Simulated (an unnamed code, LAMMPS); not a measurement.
# Liquid Al at 1400 K (94 atoms): cost and accuracy of settings, part 2 of 3

One fixed geometry of liquid Al at 1400 K (94 atoms) is solved on a ladder of settings. A setting counts as converged where the r.m.s. difference of forces stays under 1 % of the r.m.s. force.

unnamed code; Kohn-Sham DFT, PBE, PAW (set soft_2), plane waves.

The cell: 94 Al. The network of bonds at the start is that of the classical potential that made the cell.

So far. Step 4 (Cutoff 600 eV): Forces differ from the reference by 0.17 meV/Å r.m.s., 0.017 % of their size, well within a tolerance of 1 %; the energy by -0.44 meV/atom.

### Step 5. Cutoff 300 eV

The basis is cut, and this run measures the price in accuracy. It goes from 420 to 300 eV.

File input.yaml:

```yaml
crystal:
  lattice:
    - [12.22482, 0.0, 0.0]
    - [0.0, 12.22482, 0.0]
    - [0.0, 0.0, 12.22482]
  atoms:
    [... the 94 atom lines of step 3 ...]
kpoints:
  mp_grid: { grid: [2, 2, 2] }
hamiltonian:
  xc: pbe
scf:
  occupations: { method: cold, width: 0.15 }
output:
  forces: true
  stress: true
  populations: true
  dos:
    method: { smearing: { sigma: 0.15 } }
    de: 0.1
    projected: { site_lists: { Al: [Al] } }
  eigenvalues: true
basis:
  ecutwfc: "300 eV"
```

On the command line:

```sh
$ dft run input.yaml --threads 4 --pin off --max-ram 8192MiB --backend cpu --events-out ev --progress --plain --runs-dir out
```

Numbers of over 12 decimals in the logs are rounded to 6 here.

Log:

```text
Warning: basis.ecutwfc = 300 eV is below the records' recommended 420 eV, and the density's cutoff is lower with it unless basis.ecutrho_ratio is high enough to keep the records' density cutoff: compare with a run at a higher cutoff
[...]
Crystal: 94 atoms, lattice volume = 1826.953 Å³
Basis set: ecut = 300 eV, 21631 PW (Γ), exchange–correlation on 144×144×144 points (8 copies of the dense FFT grid, shifted against one another)
Bands: 235, of which v1, the nominal top of the filled ones, is band 141 counted from 1 (140 counted from 0)
Symmetry: 1 space group operations
[...]
k-points: 8
[...]
SCF iter   1: F=—  HF=-50486.255140 eV  |F-HF|=—  |Δ(HF+E_count)|=         —  Δρ=1.99e-3  dr2=2.26e-1  ethr=1.77e-3  ⟨swp⟩=7.6  Hψ=10099  notcnv=0
[...]
SCF iter   8: F=-50486.265974 eV  HF=-50486.265974 eV  |F-HF|=2.52e-9  |Δ(HF+E_count)|=   1.22e-8  S|Δr|=    0.00e0  Δρ=5.24e-7  dr2=7.72e-9  ethr=3.55e-11  ⟨swp⟩=13.2  Hψ=8900  notcnv=0
SCF 1 converged in 8 iterations: F = -50486.265974 eV  dr2 = 7.72e-9
[...]
SCF converged after 8 iterations
[...]
Free energy (F): -50486.265974 eV
[...]
Internal energy: -50486.239419 eV  (E = F + TS)
E sigma→0 (E₀):  -50486.257122 eV
Entropy (-TS):   -0.026555 eV (-0.283 meV/atom)
Fermi energy:    6.135147 eV
[...]
--- Forces (eV/Å), atoms counted from 1 ---
  atom   1  Al     1.55987450    -0.89709803     1.44756247
  atom   2  Al     0.96144758    -0.24839227    -0.29372651
  atom   3  Al     0.22278426     0.03054633    -0.47806228
  atom   4  Al     0.29736155     0.60541840     0.26667251
  atom   5  Al     0.93772503     0.53564539    -0.26478671
  atom   6  Al     0.78097837    -1.52037260     0.92432851
  atom   7  Al     1.28778973     0.57399528    -1.56304255
  atom   8  Al     0.37825461    -0.00905819     1.67395486
  atom   9  Al    -0.58548546     1.69908732    -0.94103779
  atom  10  Al     1.37456536     0.41695350     0.05799142
  atom  11  Al    -1.51170292    -0.31439262     1.23849686
  atom  12  Al    -0.90520222    -0.61038527     0.58586057
  atom  13  Al    -0.12973991    -0.28535981    -1.41985978
  atom  14  Al    -0.10693573     2.05842114     1.06363619
[...]
atom  93  Al    -0.27611503     0.15742135     0.05417121
  atom  94  Al    -0.49085841    -0.33729873    -1.12821144
  max |Σ_I F_I| component: 1.19e-4 eV/Å
--- Stress (GPa, compression-positive) ---
        2.817436      -0.108638       0.727047
       -0.108638       2.153265       0.643945
        0.727047       0.643945       2.561817
  P = ⅓ Tr σ = 2.5108 GPa (25.108 kbar)
--- Band table (eV; the first three rows and the last of 8) ---
[...]
--- Löwdin populations: 94 sites ---
  site symbol       q [e]
     0     Al      3.0186
     1     Al      2.9527
     2     Al      2.9308
[...]
93     Al      3.0240
  spilling = 0.012620 (of n_electrons = 282.000000)
```

It took 1.7 min on 4 threads of Arm Neoverse V1, shared host; peak memory 6 GiB.

The program notes that the cutoff lies under the one recommended for these potentials.

Forces differ from the reference by 12 meV/Å r.m.s., 1.2 % of their size, over a tolerance of 1 %; the energy by +30 meV/atom and the pressure by +0.23 GPa. The setting is coarser than the default on purpose.

### Step 6. Functional revPBE

This functional strengthens the gradient correction of exchange, which tends to weaken binding against PBE.

This step: Kohn-Sham DFT, revPBE, PAW (set soft_2), plane waves (unnamed code).

input.yaml, the sections that differ from step 5:

```yaml
hamiltonian:
  xc: revpbe
output:
  forces: true
  stress: true
  populations: true
  dos:
    method: { smearing: { sigma: 0.08 } }
    de: 0.1
    projected: { site_lists: { Al: [Al] } }
  eigenvalues: true
# crystal, kpoints, scf: as in step 5
# basis: removed
```

Log:

```text
[...]
Crystal: 94 atoms, lattice volume = 1826.953 Å³
Basis set: ecut = 420 eV, 35729 PW (Γ), exchange–correlation on 180×180×180 points (8 copies of the dense FFT grid, shifted against one another)
Bands: 235, of which v1, the nominal top of the filled ones, is band 141 counted from 1 (140 counted from 0)
Symmetry: 1 space group operations
[...]
k-points: 8
[...]
SCF iter   1: F=—  HF=-50688.152588 eV  |F-HF|=—  |Δ(HF+E_count)|=         —  Δρ=2.30e-3  dr2=2.74e-1  ethr=1.77e-3  ⟨swp⟩=8.0  Hψ=10450  notcnv=0
[...]
SCF iter   6: F=—  HF=-50688.126870 eV  |F-HF|=—  |Δ(HF+E_count)|=   3.23e-4  S|Δr|=    0.00e0  Δρ=5.04e-6  dr2=1.28e-6  ethr=4.41e-9  ⟨swp⟩=2.0  Hψ=2473  notcnv=0
SCF iter   7: F=-50688.126870 eV  HF=-50688.126870 eV  |F-HF|=1.09e-8  |Δ(HF+E_count)|=   1.56e-7  S|Δr|=    0.00e0  Δρ=1.19e-6  dr2=6.79e-8  ethr=3.55e-11  ⟨swp⟩=11.5  Hψ=10445  notcnv=0
SCF 1 converged in 7 iterations: F = -50688.126870 eV  dr2 = 6.79e-8
[...]
SCF converged after 7 iterations
[...]
Free energy (F): -50688.126870 eV
[...]
Internal energy: -50688.100307 eV  (E = F + TS)
E sigma→0 (E₀):  -50688.118015 eV
Entropy (-TS):   -0.026563 eV (-0.283 meV/atom)
Fermi energy:    6.199654 eV
[...]
Σ components = -50688.126870   (vs F -50688.126870, Δ=0.00e0)
--- Forces (eV/Å), atoms counted from 1 ---
  atom   1  Al     1.57440108    -0.91749824     1.49601973
  atom   2  Al     0.98054461    -0.25607389    -0.30165711
  atom   3  Al     0.23058339     0.02950662    -0.46819791
  atom   4  Al     0.31685822     0.60454703     0.26274338
[...]
atom  94  Al    -0.52188317    -0.34105368    -1.16613441
  max |Σ_I F_I| component: 3.08e-5 eV/Å
--- Stress (GPa, compression-positive) ---
        3.484764      -0.119426       0.743632
       -0.119426       2.790990       0.654552
        0.743632       0.654552       3.225424
  P = ⅓ Tr σ = 3.1671 GPa (31.671 kbar)
--- Band table (eV; the first three rows and the last of 8) ---
[...]
--- Löwdin populations: 94 sites ---
  site symbol       q [e]
     0     Al      3.0185
     1     Al      2.9513
     2     Al      2.9296
[...]
93     Al      3.0240
  spilling = 0.012945 (of n_electrons = 282.000000)
```

Elapsed: 3.2 min, on 4 threads; peak memory 5.8 GiB; 11 min of CPU time.

Forces differ from the reference by 29 meV/Å r.m.s., 2.9 % of their size; the pressure by +0.89 GPa.

### Step 7. Dispersion D3(BJ)+ATM

Semilocal functionals miss long-range dispersion, so a term for it is added. Such a term doesn't depend on the density, so the levels stay.

This step: Kohn-Sham DFT, PBE+D3(BJ) with three-body term, PAW (set soft_2), plane waves (unnamed code).

Edit input.yaml of step 6 so:

```diff
@@ -10,3 +10,4 @@
 hamiltonian:
-  xc: revpbe
+  xc: pbe
+  dispersion: d3bjatm
 scf:
```

Log:

```text
[...]
Crystal: 94 atoms, lattice volume = 1826.953 Å³
Basis set: ecut = 420 eV, 35729 PW (Γ), exchange–correlation on 180×180×180 points (8 copies of the dense FFT grid, shifted against one another)
Bands: 235, of which v1, the nominal top of the filled ones, is band 141 counted from 1 (140 counted from 0)
Symmetry: 1 space group operations
[...]
k-points: 8
[...]
SCF iter   1: F=—  HF=-50514.781136 eV  |F-HF|=—  |Δ(HF+E_count)|=         —  Δρ=1.76e-3  dr2=2.20e-1  ethr=1.77e-3  ⟨swp⟩=7.9  Hψ=10360  notcnv=0
[...]
SCF iter   6: F=—  HF=-50514.773976 eV  |F-HF|=—  |Δ(HF+E_count)|=   3.48e-4  S|Δr|=    0.00e0  Δρ=3.62e-6  dr2=6.66e-7  ethr=2.61e-9  ⟨swp⟩=2.0  Hψ=2452  notcnv=0
SCF iter   7: F=-50514.773976 eV  HF=-50514.773976 eV  |F-HF|=1.04e-8  |Δ(HF+E_count)|=   2.84e-8  S|Δr|=    0.00e0  Δρ=7.97e-7  dr2=2.98e-8  ethr=3.55e-11  ⟨swp⟩=13.5  Hψ=9443  notcnv=0
SCF 1 converged in 7 iterations: F = -50514.773976 eV  dr2 = 2.98e-8
[...]
SCF converged after 7 iterations
[...]
Free energy (F): -50514.773976 eV
[...]
Internal energy: -50514.747477 eV  (E = F + TS)
E sigma→0 (E₀):  -50514.765143 eV
Entropy (-TS):   -0.026499 eV (-0.282 meV/atom)
Fermi energy:    6.122923 eV
[...]
Σ components = -50514.773976   (vs F -50514.773976, Δ=0.00e0)
--- Forces (eV/Å), atoms counted from 1 ---
  atom   1  Al     1.56091601    -0.89751073     1.45717365
  atom   2  Al     0.96033580    -0.22697661    -0.29601394
  atom   3  Al     0.21166999     0.03094518    -0.46364943
  atom   4  Al     0.29220722     0.58745738     0.25848627
[...]
atom  94  Al    -0.49740295    -0.32705095    -1.15483295
  max |Σ_I F_I| component: 2.45e-5 eV/Å
--- Stress (GPa, compression-positive) ---
        0.384909      -0.123212       0.728760
       -0.123212      -0.322140       0.630956
        0.728760       0.630956       0.097312
  P = ⅓ Tr σ = 0.0534 GPa (0.534 kbar)
--- Band table (eV; the first three rows and the last of 8) ---
[...]
--- Löwdin populations: 94 sites ---
  site symbol       q [e]
     0     Al      3.0187
     1     Al      2.9527
     2     Al      2.9309
[...]
93     Al      3.0242
  spilling = 0.012557 (of n_electrons = 282.000000)
```

Run time: 3.2 min. Hardware: 4 threads; peak memory 5.8 GiB; 11 min of CPU time.

Forces differ from the reference by 5.4 meV/Å r.m.s., 0.54 % of their size; the pressure by -2.2 GPa.

### Step 8. Functional LDA

LDA has no gradient correction and tends to overbind.

This step: Kohn-Sham DFT, LDA, PAW (set soft_2), plane waves (unnamed code).

Edit input.yaml of step 7 so:

```diff
@@ -10,4 +10,3 @@
 hamiltonian:
-  xc: pbe
-  dispersion: d3bjatm
+  xc: lda
 scf:
@@ -19,3 +18,3 @@
   dos:
-    method: { smearing: { sigma: 0.08 } }
+    method: { smearing: { sigma: 0.15 } }
     de: 0.1
```

Log:

```text
[...]
Crystal: 94 atoms, lattice volume = 1826.953 Å³
Basis set: ecut = 420 eV, 35729 PW (Γ)
Bands: 235, of which v1, the nominal top of the filled ones, is band 141 counted from 1 (140 counted from 0)
Symmetry: 1 space group operations
[...]
k-points: 8
[...]
SCF iter   1: F=—  HF=-48173.133703 eV  |F-HF|=—  |Δ(HF+E_count)|=         —  Δρ=3.28e-3  dr2=3.76e-1  ethr=1.77e-3  ⟨swp⟩=7.5  Hψ=10527  notcnv=0
[...]
SCF iter   6: F=—  HF=-48173.053734 eV  |F-HF|=—  |Δ(HF+E_count)|=   3.82e-4  S|Δr|=    0.00e0  Δρ=3.67e-6  dr2=9.10e-7  ethr=2.85e-9  ⟨swp⟩=2.4  Hψ=2182  notcnv=0
SCF iter   7: F=-48173.053733 eV  HF=-48173.053734 eV  |F-HF|=2.57e-8  |Δ(HF+E_count)|=   5.23e-8  S|Δr|=    0.00e0  Δρ=8.82e-7  dr2=4.76e-8  ethr=3.55e-11  ⟨swp⟩=12.6  Hψ=10009  notcnv=0
SCF 1 converged in 7 iterations: F = -48173.053733 eV  dr2 = 4.76e-8
[...]
SCF converged after 7 iterations
[...]
Free energy (F): -48173.053733 eV
[...]
Internal energy: -48173.027459 eV  (E = F + TS)
E sigma→0 (E₀):  -48173.044975 eV
Entropy (-TS):   -0.026274 eV (-0.280 meV/atom)
Fermi energy:    5.925695 eV
[...]
Σ components = -48173.053733   (vs F -48173.053733, Δ=0.00e0)
--- Forces (eV/Å), atoms counted from 1 ---
  atom   1  Al     1.54852828    -0.85193624     1.37439835
  atom   2  Al     0.87467490    -0.14483403    -0.25310403
  atom   3  Al     0.17430509     0.03629068    -0.43660714
  atom   4  Al     0.24939815     0.55006692     0.27972446
[...]
atom  94  Al    -0.46251195    -0.30414003    -1.11119384
  max |Σ_I F_I| component: 2.32e-5 eV/Å
--- Stress (GPa, compression-positive) ---
        0.006126      -0.129588       0.695827
       -0.129588      -0.700594       0.588556
        0.695827       0.588556      -0.337002
  P = ⅓ Tr σ = -0.3438 GPa (-3.438 kbar)
--- Band table (eV; the first three rows and the last of 8) ---
[...]
--- Löwdin populations: 94 sites ---
  site symbol       q [e]
     0     Al      3.0194
     1     Al      2.9547
     2     Al      2.9331
[...]
93     Al      3.0247
  spilling = 0.011926 (of n_electrons = 282.000000)
```

Wall time 2.8 min (4 threads); peak memory 5.7 GiB.

Forces differ from the reference by 77 meV/Å r.m.s., 7.6 % of their size; the pressure by -2.6 GPa.

### Step 9. Γ point alone

Dropping to Γ tests how far the cell itself samples the zone.

This step: Kohn-Sham DFT, PBE, PAW (set soft_2), plane waves (unnamed code).

Edit input.yaml of step 8 so:

```diff
@@ -8,5 +8,5 @@
 kpoints:
-  mp_grid: { grid: [2, 2, 2] }
+  mp_grid: { grid: [1, 1, 1] }
 hamiltonian:
-  xc: lda
+  xc: pbe
 scf:
@@ -16,3 +16,3 @@
   stress: true
-  populations: true
+  populations: intrinsic
   dos:
```

Log:

```text
[...]
Crystal: 94 atoms, lattice volume = 1826.953 Å³
Basis set: ecut = 420 eV, 35729 PW (Γ), exchange–correlation on 180×180×180 points (8 copies of the dense FFT grid, shifted against one another)
Bands: 235, of which v1, the nominal top of the filled ones, is band 141 counted from 1 (140 counted from 0)
Symmetry: 1 space group operations
[...]
k-points: 1
[...]
SCF iter   1: F=—  HF=-50483.465810 eV  |F-HF|=—  |Δ(HF+E_count)|=         —  Δρ=3.88e-3  dr2=1.77e0  ethr=1.77e-3  ⟨swp⟩=7.0  Hψ=1191  notcnv=0
[...]
SCF iter   8: F=-50483.257162 eV  HF=-50483.257163 eV  |F-HF|=3.26e-8  |Δ(HF+E_count)|=   4.96e-8  S|Δr|=    0.00e0  Δρ=8.79e-7  dr2=5.90e-8  ethr=3.55e-11  ⟨swp⟩=12.0  Hψ=1200  notcnv=0
SCF 1 converged in 8 iterations: F = -50483.257162 eV  dr2 = 5.90e-8
[...]
SCF converged after 8 iterations
[...]
Free energy (F): -50483.257162 eV
[...]
Internal energy: -50483.176739 eV  (E = F + TS)
E sigma→0 (E₀):  -50483.230355 eV
Entropy (-TS):   -0.080423 eV (-0.856 meV/atom)
Fermi energy:    6.025077 eV
[...]
--- Forces (eV/Å), atoms counted from 1 ---
  atom   1  Al     1.68104401    -0.96002630     1.42672848
  atom   2  Al     0.80774392    -0.29661333    -0.20249798
  atom   3  Al     0.07711782     0.24742687    -0.63113003
  atom   4  Al     0.19138382     0.62904622     0.41376718
  atom   5  Al     0.80602213     0.46373709    -0.32011314
  atom   6  Al     0.81124836    -1.56630482     0.98736243
  atom   7  Al     1.27486244     0.72636397    -1.40810109
  atom   8  Al     0.49808360    -0.05584243     1.45532661
  atom   9  Al    -0.66843522     1.75552116    -0.93253386
  atom  10  Al     1.38674606     0.41472836     0.06514483
  atom  11  Al    -1.53598846    -0.58687523     1.33270205
  atom  12  Al    -0.73525253    -0.74923068     0.60886145
  atom  13  Al    -0.23327460    -0.38177651    -1.46364997
  atom  14  Al    -0.03609599     2.06386605     1.23528477
[...]
atom  93  Al    -0.31104410     0.25841335     0.04520220
  atom  94  Al    -0.46752055    -0.27113873    -1.15381047
  max |Σ_I F_I| component: 8.79e-6 eV/Å
--- Stress (GPa, compression-positive) ---
        2.918276      -0.088501       0.692054
       -0.088501       2.632978       0.499387
        0.692054       0.499387       2.785749
  P = ⅓ Tr σ = 2.7790 GPa (27.790 kbar)
--- Band table (eV) ---
[...]
--- intrinsic populations: 94 sites ---
  site symbol       q [e]
     0     Al      3.0637
     1     Al      2.9498
     2     Al      2.9606
[...]
93     Al      3.0626
  spilling = 0.000000 (of n_electrons = 282.000000)
```

The job ended after 16 s (4 threads; peak memory 1.7 GiB).

Forces differ from the reference by 112 meV/Å r.m.s., 11 % of their size, far over a tolerance of 1 %; the energy by +62 meV/atom and the pressure by +0.50 GPa. The setting is coarser than the default on purpose.

### Step 10. Support functions low

The cell is solved in localised support functions. The level low gives here a grid of 48×48×48 points and a radius of 4.02 Å.

This step: Kohn-Sham DFT, PBE, PAW (set soft_2), localised support functions (low) (unnamed code).

input.yaml, the sections that differ from step 9:

```yaml
kpoints:
  mp_grid: { grid: [2, 2, 2] }
scf:
  occupations: { method: cold, width: 0.15 }
  eigensolver: { kind: { support_functions: { accuracy: low } } }
  max_iter: 150
output:
  forces: true
  stress: true
  eigenvalues: true
# crystal, hamiltonian: as in step 9
```

Log:

```text
Warning: scf.eigensolver.kind.support_functions: disabling space-group detection — the functions' gradient is summed over unrotated k-points, so no spatial operation reduces the k-mesh or symmetrises the density; time reversal is kept, so that k and −k are solved as one point where they differ and the mesh holds both, and exact exchange and, on two spinor components, a DFT+U term hold to it where the run has them: [...]
settings of this run that can trade accuracy for cost: scf.eigensolver.kind.support_functions; scf.eigensolver.kind.support_functions.accuracy: low [...]
[...]
Crystal: 94 atoms, lattice volume = 1826.953 Å³
Basis set: ecut = 420 eV, 35729 PW (Γ), exchange–correlation on 180×180×180 points (8 copies of the dense FFT grid, shifted against one another)
Bands: 170, of which v1, the nominal top of the filled ones, is band 141 counted from 1 (140 counted from 0)
Symmetry: 1 space group operations
k-points: 8
[...]
Eigensolver: Support functions (low, 48×48×48 points, laid for a spacing of at most 0.257060 Å, radius 4.021549 Å, 1 species' potentials softened for the grid, 0 wholly corrected for its errors in the mean over positions, 1 with the egg-box correction, energy correction by stochastic trace)
[...]
SCF iter   1: F=—  HF=-50455.519544 eV  |F-HF|=—  |Δ(HF+E_count)|=         —  Δρ=2.06e-2  dr2=3.05e1  ethr=1.00e-1
[...]
SCF iter   8: F=—  HF=-50489.064084 eV  |F-HF|=—  |Δ(HF+E_count)|=   3.25e-3  S|Δr|=    0.00e0  Δρ=4.57e-6  dr2=6.61e-7  ethr=3.45e-9  κ⁻¹=4.1e-8(r=6)
SCF iter   9: F=-50489.066409 eV  HF=-50489.066409 eV  |F-HF|=1.06e-7  |Δ(HF+E_count)|=   2.32e-3  S|Δr|=    0.00e0  Δρ=3.19e-6  dr2=3.89e-7  ethr=2.34e-10
SCF 1 converged in 9 iterations: F = -50489.097789 eV  dr2 = 3.89e-7
[...]
SCF converged after 9 iterations
[...]
Free energy (F): -50489.097789 eV
[...]
Internal energy: -50489.071789 eV  (E = F + TS)
E sigma→0 (E₀):  -50489.089122 eV
Entropy (-TS):   -0.026000 eV (-0.277 meV/atom)
Fermi energy:    6.123425 eV
[...]
Σ components = -50489.097789   (vs F -50489.097789, Δ=0.00e0)
--- Forces (eV/Å), atoms counted from 1 ---
  atom   1  Al     1.56668184    -0.90011683     1.46321538
  atom   2  Al     0.95126835    -0.22494445    -0.28846875
  atom   3  Al     0.21348620     0.02994938    -0.45945585
  atom   4  Al     0.29836173     0.58915559     0.26687498
[...]
atom  94  Al    -0.50381357    -0.33148001    -1.15182485
  max |Σ_I F_I| component: 2.50e-3 eV/Å
--- Stress (GPa, compression-positive) ---
        2.603779      -0.120213       0.730595
       -0.120217       1.906121       0.633670
        0.730595       0.633672       2.318908
  P = ⅓ Tr σ = 2.2763 GPa (22.763 kbar)
--- Band table (eV; the first three rows and the last of 8) ---
[...]
```

Wall time 2.4 min (4 threads); peak memory 2 GiB.

The program notes that the band table was not solved further than the SCF left it and it switched symmetry off.

Keys that differ from the reference: support_functions.accuracy = "low" and scf.max_iter = 150.

Forces differ from the reference by 0.47 meV/Å r.m.s., 0.046 % of their size, well within a tolerance of 1 %; the energy by -0.58 meV/atom.

### Step 11. The ladder side by side

Differences are against the plane-wave reference (Kohn-Sham DFT, PBE, PAW (set soft_2), plane waves), whose r.m.s. force component is 1.02 eV/Å. Energies are set beside the reference only for runs with its functional, potentials and electron count. The program adds a Pulay correction for the finite basis to its stress, so pressure follows the cutoff otherwise than in a code without one. Times are for 4 threads of Arm Neoverse V1, shared host. The reference's time includes the DOS, ELF and grids, which some other runs skip.

| run | Δ force, r.m.s. (meV/Å) | share of r.m.s. force (%) | Δ energy (meV/atom) | Δ pressure (GPa) | cycles | time | host memory (GiB) |
| --- | --- | --- | --- | --- | --- | --- | --- |
| reference | - | - | - | - | 7 | 3.3 min | 5.8 |
| cutoff 600 eV | 0.17 | 0.0168 | -0.44 | -0.0022 | 7 | 4.5 min | 6.5 |
| cutoff 300 eV | 12.1 | 1.19 | 29.5 | 0.233 | 8 | 1.7 min | 6.0 |
| functional revPBE | 29.3 | 2.89 | - | 0.890 | 7 | 3.2 min | 5.8 |
| dispersion D3(BJ)+ATM | 5.45 | 0.536 | - | -2.22 | 7 | 3.2 min | 5.8 |
| functional LDA | 77.4 | 7.62 | - | -2.62 | 7 | 2.8 min | 5.7 |
| Γ point alone | 112 | 11.1 | 61.6 | 0.501 | 8 | 16 s | 1.7 |
| support functions low | 0.467 | 0.0459 | -0.583 | -0.0012 | 9 | 2.4 min | 2.0 |

(Part 2 of 3 ends here.)

[Logs are printed without paths, hosts, clocks, repeated set-up lines and the standing remarks that a program may print on its own settings, such as how far it seeks lower states.]

[Hosts, paths, dates, database ids (printed as entryN), source tags and the programs' standing remarks are cut or masked in the printed files.]
